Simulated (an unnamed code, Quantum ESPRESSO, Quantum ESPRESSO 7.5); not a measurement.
# Evanescent states of SrHfO3, cubic perovskite type, lattice constant set to 4.077 Å

Wanted: the complex band structure of SrHfO3, cubic perovskite type, lattice constant set to 4.077 Å, as for a tunnel barrier.

Calculated with Quantum ESPRESSO 7.5; plane-wave DFT, LDA, JTH PAW pseudopotentials (cross-check by the unnamed code with PAW datasets).

The structure was built from a prototype and need not be the compound's stable phase.

### 1. Starting point

The structure is cubic, space group Pm-3m (No. 221). Conventional cell: a = 4.077 Å, b = 4.077 Å, c = 4.077 Å, α = 90.00°, β = 90.00°, γ = 90.00°. Nearest to Sr lie 12 O at 2.88 Å. O has 2 Hf at 2.04 Å and 4 Sr at 2.88 Å nearest. Hf has 6 O at 2.04 Å nearest. Farther neighbours and most contacts between anions are not listed.

### 2. Self-consistent run

pwcond needs a cell whose third axis lies along the current and stands perpendicular to the other two.

Contents of scf.in:

```
&control
  prefix = 'scf'
  outdir = './out'
  pseudo_dir = './pseudo'
  calculation = 'scf'
  tprnfor = .true.
/
&system
  ibrav = 0
  nat = 5
  ntyp = 3
  ecutwfc = 45
  ecutrho = 360
  occupations = 'fixed'
  nbnd = 24
/
&electrons
  conv_thr = 1e-09
  mixing_beta = 0.6
  electron_maxstep = 120
/
ATOMIC_SPECIES
  Sr  87.6200  Sr.LDA_PW-JTH.UPF
  O   15.9990  O.LDA_PW-JTH.UPF
  Hf  178.4900  Hf.LDA_PW-JTH.UPF
CELL_PARAMETERS angstrom
  4.07700000000000 0.00000000000000 0.00000000000000
  0.00000000000000 4.07700000000000 0.00000000000000
  0.00000000000000 0.00000000000000 4.07700000000000
ATOMIC_POSITIONS crystal
  Sr  0.000000000000 0.000000000000 0.000000000000
  O   0.500000000000 0.500000000000 0.000000000000
  Hf  0.500000000000 0.500000000000 0.500000000000
  O   0.500000000000 0.000000000000 0.500000000000
  O   0.000000000000 0.500000000000 0.500000000000
K_POINTS automatic
  6 6 6 0 0 0
```

Launch:

```
$ OMP_NUM_THREADS=1 mpirun -n 2 pw.x -nk 2 -in scf.in > scf.out
```

Log:

```text
Program PWSCF v.7.5 starts
[citation notice left out]

     Parallel version (MPI & OpenMP), running on       2 processor cores
     Number of MPI processes:                 2
     Threads/MPI process:                     1

     MPI processes distributed on     1 nodes
[...]
Current dimensions of program PWSCF are:
     Max number of different atomic species (ntypx) = 10
     Max number of k-points (npk) =  40000
     Max angular momentum in pseudopotentials (lmaxx) =  4
     file Sr.LDA_PW-JTH.UPF: wavefunction(s)  5S 0P 4D 0D renormalized
     file O.LDA_PW-JTH.UPF: wavefunction(s)  0S 2P 0P renormalized
     file Hf.LDA_PW-JTH.UPF: wavefunction(s)  5S 5P 6P 5D 0D renormalized
     Message from routine setup:
     using ibrav=0 with symmetry is DISCOURAGED, use correct ibrav instead

     K-points division:     npool     =       2
     Subspace diagonalization in iterative solution of the eigenvalue problem:
     a serial algorithm will be used

     G-vector sticks info
     --------------------
     sticks:   dense  smooth     PW     G-vecs:    dense   smooth      PW
     Sum        1701     853    261                52635    18805    3119

     Using Slab Decomposition

     bravais-lattice index     =            0
     lattice parameter (alat)  =       7.7044  a.u.
     unit-cell volume          =     457.3185 (a.u.)^3
     number of atoms/cell      =            5
     number of atomic types    =            3
     number of electrons       =        40.00
     number of Kohn-Sham states=           24
     kinetic-energy cutoff     =      45.0000  Ry
     charge density cutoff     =     360.0000  Ry
     scf convergence threshold =      1.0E-09
     mixing beta               =       0.6000
     number of iterations used =            8  plain     mixing
     Exchange-correlation= SLA PW NOGX NOGC
                           (   1   4   0   0   0   0   0)

     celldm(1)=   7.704413  celldm(2)=   0.000000  celldm(3)=   0.000000
     celldm(4)=   0.000000  celldm(5)=   0.000000  celldm(6)=   0.000000

     crystal axes: (cart. coord. in units of alat)
               a(1) = (   1.000000   0.000000   0.000000 )
               a(2) = (   0.000000   1.000000   0.000000 )
               a(3) = (   0.000000   0.000000   1.000000 )

     reciprocal axes: (cart. coord. in units 2 pi/alat)
               b(1) = (  1.000000  0.000000  0.000000 )
               b(2) = (  0.000000  1.000000  0.000000 )
               b(3) = (  0.000000  0.000000  1.000000 )

     PseudoPot. # 1 for Sr read from file:
     ./pseudo/Sr.LDA_PW-JTH.UPF
     Pseudo is Projector augmented-wave + core cor, Zval = 10.0
     Generated using ATOMPAW code
     Shape of augmentation charge: SINC**2
     Using radial grid of 1068 points,  6 beta functions with:
                l(1) =   0
                l(2) =   0
                l(3) =   1
                l(4) =   1
                l(5) =   2
                l(6) =   2
     Q(r) pseudized with 0 coefficients

     PseudoPot. # 2 for O  read from file:
     ./pseudo/O.LDA_PW-JTH.UPF
     Pseudo is Projector augmented-wave + core cor, Zval =  6.0
     Generated using ATOMPAW code
     Shape of augmentation charge: SINC**2
     Using radial grid of  943 points,  4 beta functions with:
                l(1) =   0
                l(2) =   0
                l(3) =   1
                l(4) =   1
     Q(r) pseudized with 0 coefficients

     PseudoPot. # 3 for Hf read from file:
     ./pseudo/Hf.LDA_PW-JTH.UPF
     Pseudo is Projector augmented-wave + core cor, Zval = 12.0
     Generated using ATOMPAW code
     Shape of augmentation charge: SINC**2
     Using radial grid of 1119 points,  6 beta functions with:
                l(1) =   0
                l(2) =   0
                l(3) =   1
                l(4) =   1
                l(5) =   2
                l(6) =   2
     Q(r) pseudized with 0 coefficients

     atomic species   valence    mass     pseudopotential
     Sr               10.00    87.62000     Sr( 1.00)
     O                 6.00    15.99900     O ( 1.00)
     Hf               12.00   178.49000     Hf( 1.00)

     48 Sym. Ops., with inversion, found

   Cartesian axes

     site n.     atom                  positions (alat units)
         1        Sr     tau(   1) = (   0.0000000   0.0000000   0.0000000  )
         2        O      tau(   2) = (   0.5000000   0.5000000   0.0000000  )
         3        Hf     tau(   3) = (   0.5000000   0.5000000   0.5000000  )
         4        O      tau(   4) = (   0.5000000   0.0000000   0.5000000  )
         5        O      tau(   5) = (   0.0000000   0.5000000   0.5000000  )

     number of k points=    20
                       cart. coord. in units 2pi/alat
        k(    1) = (   0.0000000   0.0000000   0.0000000), wk =   0.0092593
        k(    2) = (   0.0000000   0.0000000   0.1666667), wk =   0.0555556
        k(    3) = (   0.0000000   0.0000000   0.3333333), wk =   0.0555556
        k(    4) = (   0.0000000   0.0000000  -0.5000000), wk =   0.0277778
        k(    5) = (   0.0000000   0.1666667   0.1666667), wk =   0.1111111
        k(    6) = (   0.0000000   0.1666667   0.3333333), wk =   0.2222222
        k(    7) = (   0.0000000   0.1666667  -0.5000000), wk =   0.1111111
        k(    8) = (   0.0000000   0.3333333   0.3333333), wk =   0.1111111
        k(    9) = (   0.0000000   0.3333333  -0.5000000), wk =   0.1111111
        k(   10) = (   0.0000000  -0.5000000  -0.5000000), wk =   0.0277778
[...]
k(   20) = (  -0.5000000  -0.5000000  -0.5000000), wk =   0.0092593

     Dense  grid:    52635 G-vectors     FFT dimensions: (  48,  48,  48)

     Smooth grid:    18805 G-vectors     FFT dimensions: (  36,  36,  36)

     Estimated max dynamical RAM per process >     126.44 MB

     Estimated total dynamical RAM >     240.03 MB

     Check: negative core charge=   -0.000003

     Initial potential from superposition of free atoms

     starting charge      39.9741, renormalised to      40.0000
     Starting wfcs are   60 randomized atomic wfcs
     Checking if some PAW data can be deallocated...

     total cpu time spent up to now is        1.8 secs

     per-process dynamical memory:    51.4 Mb

     Self-consistent Calculation

     iteration #  1     ecut=    45.00 Ry     beta= 0.60
     Davidson diagonalization with overlap
     ethr =  1.00E-02,  avg # of iterations =  2.0

     total cpu time spent up to now is        2.4 secs

     total energy              =   -1053.32617792 Ry
     estimated scf accuracy    <       1.59856974 Ry

     iteration #  2     ecut=    45.00 Ry     beta= 0.60
[...]
total energy              =   -1053.75060668 Ry
     estimated scf accuracy    <       1.58779600 Ry

     iteration #  3     ecut=    45.00 Ry     beta= 0.60
[...]
total energy              =   -1054.04859361 Ry
     estimated scf accuracy    <       0.01120588 Ry

     iteration #  4     ecut=    45.00 Ry     beta= 0.60
[...]
total energy              =   -1054.05350628 Ry
     estimated scf accuracy    <       0.00820372 Ry

     iteration #  5     ecut=    45.00 Ry     beta= 0.60
[...]
total energy              =   -1054.05531501 Ry
     estimated scf accuracy    <       0.00006331 Ry

     iteration #  6     ecut=    45.00 Ry     beta= 0.60
[...]
total energy              =   -1054.05535023 Ry
     estimated scf accuracy    <       0.00000634 Ry

     iteration #  7     ecut=    45.00 Ry     beta= 0.60
[...]
total energy              =   -1054.05535098 Ry
     estimated scf accuracy    <       0.00000060 Ry

     iteration #  8     ecut=    45.00 Ry     beta= 0.60
[...]
total energy              =   -1054.05535116 Ry
     estimated scf accuracy    <       0.00000110 Ry

     iteration #  9     ecut=    45.00 Ry     beta= 0.60
[...]
total energy              =   -1054.05535135 Ry
     estimated scf accuracy    <       0.00000001 Ry

     iteration # 10     ecut=    45.00 Ry     beta= 0.60
[...]
total energy              =   -1054.05535135 Ry
     estimated scf accuracy    <       0.00000003 Ry

     iteration # 11     ecut=    45.00 Ry     beta= 0.60
[...]
End of self-consistent calculation

          k = 0.0000 0.0000 0.0000 (  2325 PWs)   bands (ev):

   -50.0725 -23.5938 -18.9611 -18.9611 -18.9611  -7.3519  -6.6200  -6.6200
    -5.5898  -5.5898  -5.5898   7.3933   7.3933   7.3933   8.3527   8.3527
     8.3527   9.1601   9.1601   9.1601  13.0641  13.0641  13.0641  14.0789

          k = 0.0000 0.0000 0.1667 (  2325 PWs)   bands (ev):

   -50.0722 -23.5913 -19.0049 -18.9596 -18.9596  -7.3715  -6.6126  -6.4866
    -5.5843  -5.5843  -5.4304   7.0022   7.3393   7.3393   8.0728   8.0728
     8.1511   8.3234   9.0797   9.0797  13.1858  13.7497  13.7497  14.7684

          k = 0.0000 0.0000 0.3333 (  2316 PWs)   bands (ev):

   -50.0717 -23.5863 -19.0901 -18.9565 -18.9565  -7.5199  -6.5979  -5.9949
    -5.5733  -5.5733  -5.1782   5.8774   7.2447   7.2447   7.3732   7.5818
     7.5818   7.7983   8.9932   8.9932  13.4746  15.1672  15.1672  15.4651

          k = 0.0000 0.0000-0.5000 (  2360 PWs)   bands (ev):

   -50.0714 -23.5838 -19.1317 -18.9551 -18.9551  -7.6034  -6.5905  -5.6855
    -5.5678  -5.5678  -5.0745   5.2070   7.1007   7.2385   7.2385   7.3287
     7.3287   7.6408   8.9641   8.9641  13.6541  15.9310  16.0730  16.0730

          k = 0.0000 0.1667 0.1667 (  2335 PWs)   bands (ev):

   -50.0719 -23.5886 -19.0048 -19.0028 -18.9581  -7.3171  -6.5261  -6.5079
    -5.5780  -5.4792  -5.3828   6.7047   7.1768   7.2760   7.4856   7.8496
     8.1902   8.3301   8.6156   8.9622  13.8197  13.8917  14.0780  15.1304

          k = 0.0000 0.1667 0.3333 (  2322 PWs)   bands (ev):

   -50.0714 -23.5832 -19.0898 -19.0015 -18.9551  -7.3709  -6.5065  -6.1699
    -5.5652  -5.3800  -5.1922   5.8434   6.4088   7.1432   7.1585   7.4273
     7.6747   8.2912   8.5292   8.8382  14.1106  15.0701  15.2299  15.8875

[...]
highest occupied, lowest unoccupied level (ev):     9.4120   13.0641

!    total energy              =   -1054.05535136 Ry
     total all-electron energy =     -1054.055351 Ry
     estimated scf accuracy    <          3.6E-10 Ry

     The total energy is the sum of the following terms:
     one-electron contribution =     -53.72189763 Ry
     hartree contribution      =      50.71444427 Ry
     xc contribution           =     -59.81438624 Ry
     ewald contribution        =    -203.54158325 Ry
     one-center paw contrib.   =    -787.69192851 Ry

     convergence has been achieved in  11 iterations

     Forces acting on atoms (cartesian axes, Ry/au):

     atom    1 type  1   force =     0.00000000    0.00000000    0.00000000
     atom    2 type  2   force =     0.00000000    0.00000000    0.00000000
     atom    3 type  3   force =     0.00000000    0.00000000    0.00000000
     atom    4 type  2   force =     0.00000000    0.00000000    0.00000000
     atom    5 type  2   force =     0.00000000    0.00000000    0.00000000

     Total force =     0.000000     Total SCF correction =     0.000000

[...]
=------------------------------------------------------------------------------=
   JOB DONE.
=------------------------------------------------------------------------------=
```

It took 10 s on 2 MPI ranks of AMD EPYC 9R45, shared host; peak memory 0.36 GiB; 20 s of CPU time.

Numbers from this step:

```
free energy                          : -14341.1536 eV
valence top, on the run's zero       : 9.412 eV
conduction bottom, on the run's zero : 13.06 eV
gap by band count                    : 3.652 eV
```

The program's own clock; routines nest. Time by routine:

```csv
routine,wall time (s),calls
PWSCF,9.34,1
electrons,7.3,1
c_bands,3.53,11
cegterg,3.09,110
h_psi,2.47,507
fftw,2.08,18476
vloc_psi,2.04,507
sum_band,1.9,11
init_run,1.65,1
newd,1.48,12
hinit0,0.7,1
wfcinit,0.47,1
PAW_pot,0.47,12
fft,0.38,74
```

The run needed 11 iterations to bring the estimated error under 1e-09 Ry.

(Continued in part 2 of 4.)

[Logs are printed without paths, hosts, clocks, repeated set-up lines and the standing remarks that a program may print on its own settings, such as how far it seeks lower states.]

[Hosts, paths, dates, database ids (printed as entryN), source tags and the programs' standing remarks are cut or masked in the printed files.]

[Maps of the electrostatic potential energy from the unnamed code leave out the sawtooth potential of an applied field or a dipole correction, so their vacuum need not be flat; planar profiles and work functions include it.]
